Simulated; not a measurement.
**Cl-SnSn-Cl chair monolayer in a perpendicular field**

What dipole does a perpendicular field induce in the Cl-SnSn-Cl chair monolayer? A positive field points along +c.

Main program and level: unnamed code; plane-wave DFT, PBE-D4, built-in PAW, in the first sound run; inputs show where later runs differ.

This is a report of a sequence of runs, with most program output left out.

## Step 1: The structure

The cell holds 4 atoms: 2 Cl and 2 Sn. Cell: a = 4.587 Å, b = 4.587 Å, c = 42.447 Å, α = 90.0°, β = 90.0°, γ = 120.0°. Vacuum lies along c.

## Step 2: Relaxing the slab

The starting cell is a guess, so the in-plane lattice and the atoms are relaxed first, with the slab cut off from its images along the normal.

Input file input.yaml:

```yaml
crystal:
  lattice:
    - [4.587, 0.0, 0.0]
    - [-2.2935, 3.9724585272, 0.0]
    - [0.0, 0.0, 42.4466666658]
  atoms:
    - { symbol: Cl, position: [0.6666666667, 0.3333333333, 0.4323072091] }
    - { symbol: Sn, position: [0.6666666667, 0.3333333333, 0.4890843411] }
    - { symbol: Sn, position: [0.3333333333, 0.6666666667, 0.5109156589] }
    - { symbol: Cl, position: [0.3333333333, 0.6666666667, 0.5676927909] }
  periodic: [true, true, false]
kpoints:
  mp_grid: { grid: [12, 12, 1] }
hamiltonian:
  xc: pbe
  dispersion: d4
scf:
  occupations: { method: fermi_dirac, width: 0.05 }
  convergence: { dr2_threshold: 1.0e-09 }
relax:
  f_tol: 0.004
  max_steps: 90
  cell: {}
output:
  write_potential: true
  write_density: true
  volumetric_format: npy
```

Launch:

```sh
> dft run input.yaml --threads 2 --pin off --max-ram 3072MiB --backend cpu --events-out ev --progress --plain --runs-dir out
```

It took 1.7 min on 2 threads of AMD EPYC 7B13 (Zen 3), shared host; peak memory 1.1 GiB.

The steps of the relaxation:

```
step  energy less that of the first step (eV)  largest force component (eV/Å)  volume (Å³)
   1                                   0.0000                          0.6718       773.45
   2                                  -0.0778                          0.3076       797.60
   3                                  -0.1394                          0.1158       816.71
   4                                  -0.1651                          0.1141       845.00
   5                                  -0.1702                          0.0030       862.00
  6*                                  -0.1725                          0.0044       862.00
   7                                  -0.1726                          0.0001       862.00
  8*                                  -0.1726                          0.0001       862.00
```

Relaxation steps marked * repeat the geometry before them on a plane-wave basis chosen anew for their cell, so energy and pressure can jump there.

The run keeps the 12 symmetry operations that it works with, so distortions that break them were not tested.

```
cell as run  before  after  change
      a (Å)   4.587  4.842  +5.6 %
      b (Å)   4.587  4.842  +5.6 %
```

The atoms that moved most (Å, along periodic axes as changes of fractional coordinates times the final cell, across vacuum about the mean position):

```
atom     dx     dy      dz  length
 Cl1  0.000  0.000   0.160   0.160
 Cl4  0.000  0.000  -0.160   0.160
 Sn3  0.000  0.000  -0.120   0.120
 Sn2  0.000  0.000   0.120   0.120
```

Final coordinates:

```xyz
4
Lattice="4.8425 0.0000 0.0000 -2.4212 4.1937 0.0000 0.0000 0.0000 42.4467" Properties=species:S:1:pos:R:3
Cl    2.4212    1.3979   18.5098
Sn    2.4212    1.3979   20.8797
Sn    0.0000    2.7958   21.5670
Cl    0.0000    2.7958   23.9369
```

Numbers from this step:

```yaml
energy_at_zero_smearing: -14210.3649 eV
```

The lattice constant a goes from 4.587 to 4.842 Å.

## Step 3: Single point, field 0, start network

A sawtooth potential applies the field, turning back in the middle of the vacuum. With the dipole correction the typed value is the field outside the slab. The induced dipole is small, so the SCF threshold is tight.

The cell differs from the one that the last finished run ended in (c 42.447 → 23.427 Å).

Input file input.yaml:

```yaml
crystal:
  lattice:
    - [4.8424693327, 0.0, 0.0]
    - [-2.4212346664, 4.1937014592, 0.0]
    - [0.0, 0.0, 23.4271393332]
  atoms:
    - { symbol: Cl, position: [0.6666666667, 0.3333333333, 0.3841698242] }
    - { symbol: Sn, position: [0.6666666667, 0.3333333333, 0.4853311426] }
    - { symbol: Sn, position: [0.3333333333, 0.6666666667, 0.5146688574] }
    - { symbol: Cl, position: [0.3333333333, 0.6666666667, 0.6158301758] }
kpoints:
  mp_grid: { grid: [12, 12, 1] }
  band_path:
    path: [[0, 0, 0], [0.5, 0, 0], [0.33333333, 0.33333333, 0], [0, 0, 0]]
    npoints: 16
hamiltonian:
  xc: pbe
  dispersion: d4
scf:
  occupations: { method: fermi_dirac, width: 0.02585 }
  convergence: { dr2_threshold: 1.0e-10 }
efield:
  axis: 3
  dipole_correction: true
  ramp_position: 0.97
  ramp_width: 0.06
  amplitude: 0
output:
  dos: { projected: true, e_range: [-6, 5] }
  bader: true
  write_potential: true
  write_density: true
  volumetric_format: npy
  elf: true
```

Run time: 39 s. Hardware: 2 threads; peak memory 0.8 GiB.

This step gave:

```
energy at zero smearing   : -14210.3653 eV
work function, upper face : 6.396 eV
dipole along the normal   : -6.92e-6 e·Å
```

Running mean over a fixed 2.8 Å (it still follows the layers) of the planar mean; the ramp of the sawtooth is left out. Table of electron's electrostatic potential energy less the Fermi level by z:

```
z (Å)  electron's electrostatic potential energy less the Fermi level (eV)
    3                                                                 6.40
    4                                                                 6.40
    5                                                                 6.40
    6                                                                 6.39
    7                                                                 6.12
    8                                                                 4.29
    9                                                                 3.04
   10                                                                0.911
   11                                                               -0.481
   12                                                                -1.17
   13                                                                0.280
   14                                                                 2.13
   15                                                                 3.71
   16                                                                 5.46
   17                                                                 6.36
   18                                                                 6.39
   19                                                                 6.40
   20                                                                 6.40
```

The density of states has structure finer than the step of the table below, so its rows give means over 0.2 eV, whole bins alone (the curve runs from -6 to 1.99 eV). Peaks (eV: height): -3.38: 7.70, -3.27: 12.8, -3.19: 15.6, -2.28: 20.4, -2.17: 32.8, -2.09: 22.7.

The density of states by energy, zero at the Fermi level; means over each step:

energy (eV), density of states (states/eV a cell) and a bar:
```
     -5.8        0.9 ##
     -5.6        0.9 ##
     -5.4        0.9 ##
     -5.2        1.0 ##
     -5.0        0.7 #
     -4.8        0.0 
     -4.6        0.0 
     -4.4        0.0 
     -4.2        0.0 
     -4.0        0.0 
     -3.8        0.0 
     -3.6        0.3 #
     -3.4        5.6 ##########
     -3.2       10.0 ##################
     -3.0        4.8 #########
     -2.8        4.1 #######
     -2.6        3.6 ######
     -2.4        3.7 ######
     -2.2       17.0 ##############################
     -2.0        6.6 ############
     -1.8        1.6 ###
     -1.6        0.7 #
     -1.4        0.9 ##
     -1.2        2.0 ####
     -1.0        2.1 ####
     -0.8        2.7 #####
     -0.6        1.4 ###
     -0.4        0.9 ##
     -0.2        0.7 #
      0.0        0.2 
      0.2        0.0 
      0.4        0.1 
      0.6        0.1 
      0.8        0.2 
      1.0        0.2 
      1.2        0.5 #
      1.4        1.9 ###
      1.6        1.8 ###
      1.8        1.0 ##
```

Projected DOS per atom over height of the atomic layer and energy from the Fermi level. Layers: Cl Sn Sn Cl from below.

Ten even steps from '_' (0.0 states/eV) to '@' (6.3 states/eV), each cell a mean:
```
________
__....__
________
________
________
________
________
__....__
________
________
..____..
@@____@@
..____..
::....::
--::::--
________
________
________
________
________
________
________
```
Columns: height of the atomic layer (Å) from 9 to 14.4 (not evenly spaced); rows upwards: energy from the Fermi level (eV) from -5.96 to 1.96.

Electronic bands along the path, in eV, zero at the Fermi level:

```
  point  band 18  band 19  band 20  band 21  band 22  band 23  band 24  band 25
      Γ    -2.13    -2.13    -0.42    -0.01    -0.01     1.88     3.26     3.26
halfway    -2.22    -2.16    -1.79    -0.49     1.41     2.29     4.01     4.68
      M    -2.28    -2.19    -2.11    -0.79     1.25     3.01     3.82     6.16
halfway    -2.32    -2.17    -2.09    -1.17     2.37     3.18     3.76     5.54
      K    -2.35    -2.12    -2.12    -1.37     3.41     3.41     4.39     4.39
halfway    -2.21    -2.20    -1.86    -0.79     2.15     2.42     3.43     4.95
      Γ    -2.13    -2.13    -0.42    -0.01    -0.01     1.88     3.26     3.26
```

ELF in the ca plane at fractional y = 0.333, with atoms of Cl and Sn within 0.2 Å of it. It is the smooth field of the valence electrons, not physical close to the nuclei.

Ten even steps from '0' (0.00) to '9' (0.88), each cell a mean:
```
00000000000000125788631245665200123321000000
00000000000000147999863233445310000000000000
00000000000000258999984221234410000000000000
00000000000000269975884200024420000000000000
00000000000000269965784200024420000000000000
00000000000000258999984221134410000000000000
00000000000000147999963233345310000000000000
00000000000000135788631245565300023210000000
00000000000000012454310145664211245532000000
00000000000000000000000134554211467653100000
00000000000000000000000124443212577753100000
00000000000000000000000134554211467653100000
00000000000000012344200135664211256542000000
```
Columns run along c (16.0 Å, from fractional 0.09 to 0.78 of the cell), rows up along a (4.8 Å). Atoms in or near the plane, at fractional coordinates: Cl at (0.38, 0.67), Sn at (0.49, 0.67).

Valence density in the ca plane at fractional y = 0.333, with atoms of Cl and Sn within 0.2 Å of it. It is the smooth field of the valence electrons, not physical close to the nuclei.

Values in units of 1e0 e/Å³, 7 rows by 16 columns, each cell a mean:
```
0.0 0.0 0.0 0.0 0.0 0.0 0.2 0.2 0.2 0.4 0.1 0.0 0.0 0.0 0.0 0.0
0.0 0.0 0.0 0.0 0.0 0.1 1.1 1.1 1.1 4.6 0.3 0.0 0.0 0.0 0.0 0.0
0.0 0.0 0.0 0.0 0.0 0.1 1.1 1.2 1.7 8.1 0.5 0.0 0.0 0.0 0.0 0.0
0.0 0.0 0.0 0.0 0.0 0.0 0.6 0.5 0.3 1.0 0.2 0.0 0.0 0.0 0.0 0.0
0.0 0.0 0.0 0.0 0.0 0.0 0.0 0.1 0.1 0.2 0.1 0.0 0.0 0.0 0.0 0.0
0.0 0.0 0.0 0.0 0.0 0.0 0.0 0.0 0.0 0.1 0.1 0.1 0.1 0.0 0.0 0.0
0.0 0.0 0.0 0.0 0.0 0.0 0.0 0.0 0.0 0.1 0.1 0.0 0.1 0.0 0.0 0.0
```
Columns run along c (16.0 Å, from fractional 0.09 to 0.78 of the cell), rows up along a (4.8 Å). Atoms in or near the plane, at fractional coordinates: Cl at (0.38, 0.67), Sn at (0.49, 0.67).

Electrostatic potential energy in the ca plane at fractional y = 0.333, with atoms of Cl and Sn within 0.2 Å of it. With pseudopotentials it is smooth inside the atoms' cores, unlike the true potential.

Values in eV, 7 rows by 16 columns, each cell a mean:
```
  3   3   3   3   3   3   0  -1  -4 -10  -3   1   3   3   3   3
  3   3   3   3   3   1 -17 -16 -13  -8  -9   1   2   3   3   3
  3   3   3   3   3   1 -20 -20 -13  -1 -11   1   2   3   3   3
  3   3   3   3   3   2  -6  -6  -9 -15  -5   1   2   3   3   3
  3   3   3   3   3   3   2   2  -1  -3  -2   1   2   3   3   3
  3   3   3   3   3   3   3   2   0  -3  -3   1   2   3   3   3
  3   3   3   3   3   3   3   2   0  -2  -2   1   2   3   3   3
```
Columns run along c (16.0 Å, from fractional 0.09 to 0.78 of the cell; values clipped at the 3rd and 97th percentile), rows up along a (4.8 Å). Atoms in or near the plane, at fractional coordinates: Cl at (0.38, 0.67), Sn at (0.49, 0.67).

The work function of the upper face is 6.40 eV.

## Step 4: Single point, field 0.1 V/Å

input.yaml: that of step 3 with these lines changed.

```diff
@@ -24,8 +24,6 @@
   dipole_correction: true
-  ramp_position: 0.97
-  ramp_width: 0.06
-  amplitude: 0
+  ramp_position: 0.9454
+  ramp_width: 0.1093
+  amplitude: 0.1
 output:
-  dos: { projected: true, e_range: [-6, 5] }
-  bader: true
   write_potential: true
@@ -33,2 +31 @@
   volumetric_format: npy
-  elf: true
```

Elapsed: 23 s, on 2 threads; peak memory 0.71 GiB; 43 s of CPU time.

The dipole is 0.0631 e·Å.

## Step 5: Single point, field -0.1 V/Å

input.yaml: that of step 4 with these lines changed.

```diff
@@ -26,3 +26,3 @@
   ramp_width: 0.1093
-  amplitude: 0.1
+  amplitude: -0.1
 output:
```

Run time: 22 s. Hardware: 2 threads; peak memory 0.73 GiB; 44 s of CPU time.

The dipole is -0.0631 e·Å.

## Step 6: Single point, field 0.5 V/Å

input.yaml: that of step 5 with these lines changed.

```diff
@@ -24,5 +24,5 @@
   dipole_correction: true
-  ramp_position: 0.9454
-  ramp_width: 0.1093
-  amplitude: -0.1
+  ramp_position: 0.8756
+  ramp_width: 0.2487
+  amplitude: 0.5
 output:
```

Run time: 26 s. Hardware: 2 threads; peak memory 0.74 GiB.

The dipole is 0.316 e·Å.

## Step 7: Atoms held, field -0.3 V/Å

input.yaml: that of step 6 with these lines changed.

```diff
@@ -24,6 +24,8 @@
   dipole_correction: true
-  ramp_position: 0.8756
-  ramp_width: 0.2487
-  amplitude: 0.5
+  ramp_position: 0.9423
+  ramp_width: 0.1154
+  amplitude: -0.3
 output:
+  dos: { projected: true, e_range: [-6, 5] }
+  bader: true
   write_potential: true
@@ -31 +33,2 @@
   volumetric_format: npy
+  elf: true
```

Run time: 44 s. Hardware: 2 threads; peak memory 0.76 GiB.

The dipole is -0.189 e·Å.

## Step 8: Response, atoms held

This step: plane-wave DFT, PBE-D4, built-in PAW; response to a field along the normal, atoms held.

The dipoles give the slope, and the difference of two potentials shows where the field is screened.

Numbers from this step:

```
equivalent conductor thickness p/(ε₀AE) : 5.620 Å
distance between the outer atoms        : 5.427 Å
```

Table of dipole of the cell by applied field:

```
applied field (V/Å)  dipole of the cell (e·Å)
             -0.300                    -0.189
             -0.100                   -0.0631
              0.000                   -6.9e-6
              0.100                    0.0631
              0.500                     0.316
```

Local field over the applied field, running mean. From the potentials at -0.1 and 0.1 V/Å; running mean over 2.5 Å. Table of local field over applied field by z:

```
z (Å)  local field over applied field
 4.10                           1.000
 4.54                           1.000
 4.98                           0.999
 5.27                           0.999
 5.71                           0.996
 6.15                           0.988
 6.59                           0.965
 7.03                           0.909
 7.32                           0.848
 7.76                           0.729
 8.20                           0.604
 8.64                           0.480
 9.08                           0.377
 9.52                           0.309
 9.81                           0.277
10.25                           0.231
10.69                           0.182
11.13                           0.150
11.57                           0.141
11.86                           0.141
12.30                           0.150
12.74                           0.182
13.18                           0.231
13.62                           0.277
13.91                           0.309
14.35                           0.377
14.79                           0.480
15.23                           0.604
15.67                           0.729
16.11                           0.848
16.40                           0.909
16.84                           0.965
17.28                           0.988
17.72                           0.996
18.16                           0.999
18.45                           0.999
18.89                           1.000
19.33                           1.000
```

(Part 1 of 2 ends here.)

[Logs are printed without paths, hosts, clocks, repeated set-up lines and the standing remarks that a program may print on its own settings, such as how far it seeks lower states.]

[Hosts, paths, dates, database ids (printed as entryN), source tags and the programs' standing remarks are cut or masked in the printed files.]

[Maps of the electrostatic potential energy from the program leave out the sawtooth potential of an applied field or a dipole correction, so their vacuum need not be flat; planar profiles and work functions include it.]

[The density of states shown here was stored with 400 of the rows of the run's finer table, so its peaks can read low, often by over a quarter, or be missed, and its means over a window can be off by a tenth or more.]
